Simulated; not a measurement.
Consider Pb(111) monolayer.

The cell holds 1 atom: 1 Pb. Its edges and angles: a = 3.500 Å, b = 3.500 Å, c = 18.000 Å, α = 90.0°, β = 90.0°, γ = 60.0°. Vacuum lies along c.

```
Pb
1.0
     3.50018    0.00000    0.00000
     1.75009    3.03124    0.00000
     0.00000    0.00000   18.00000
Pb
1
Direct
  0.66667 0.66667 0.50000
```

Level of theory: plane-wave DFT, PBE, built-in PAW. Settings: metal Pb, face 111, setting 1 layer.

Running mean over 2.858 Å of the planar mean; the ramp of the sawtooth is left out.

Q: Predict the electron's electrostatic potential energy less the Fermi level against z.

In the vacuum the potential turns flat, and its height over the Fermi level, 4.04 eV, is the work function of the face beside that plateau.

Table of electron's electrostatic potential energy less the Fermi level by z:

z (Å), electron's electrostatic potential energy less the Fermi level (eV) and a bar from the least value:
```
      3.0       4.04 ##############################
      3.5       4.04 ##############################
      4.0       4.04 ##############################
      4.5       4.03 ##############################
      5.0       4.02 ##############################
      5.5       3.98 ##############################
      6.0       3.84 #############################
      6.5       3.44 ############################
      7.0       2.07 ########################
      7.5      -0.47 ###############
      8.0      -3.12 #######
      8.5      -4.86 #
      9.0      -5.24 
      9.5      -4.86 #
     10.0      -3.12 #######
     10.5      -0.47 ###############
     11.0       2.07 ########################
     11.5       3.44 ############################
     12.0       3.84 #############################
     12.5       3.98 ##############################
     13.0       4.02 ##############################
     13.5       4.03 ##############################
     14.0       4.04 ##############################
     14.5       4.04 ##############################
     15.0       4.04 ##############################
```

Wall times in the study that this comes from, which may hold more runs than are used here (SCF, PBE, Pb, k-mesh 13×13×1, cutoff 420 eV), all on 2 threads of Intel Xeon 6975P-C (Granite Rapids), shared host:

| atoms | runs | wall time |
| --- | --- | --- |
| 1 | 1 | 3 s |
| 2 | 1 | 7 s |
| 3 | 1 | 12 s |
| 4 | 1 | 16 s |
| 5 | 1 | 24 s |
| 6 | 1 | 30 s |
| 8 | 1 | 44 s |
| 10 | 1 | 70 s |
| 13 | 1 | 1.8 min |
| 7 | 3 | 31 to 42 s each |

[Logs are printed without paths, hosts, clocks, repeated set-up lines and the standing remarks that a program may print on its own settings, such as how far it seeks lower states.]

[Hosts, paths, dates, database ids (printed as entryN), source tags and the programs' standing remarks are cut or masked in the printed files.]

[Maps of the electrostatic potential energy from the program leave out the sawtooth potential of an applied field or a dipole correction, so their vacuum need not be flat; planar profiles and work functions include it.]
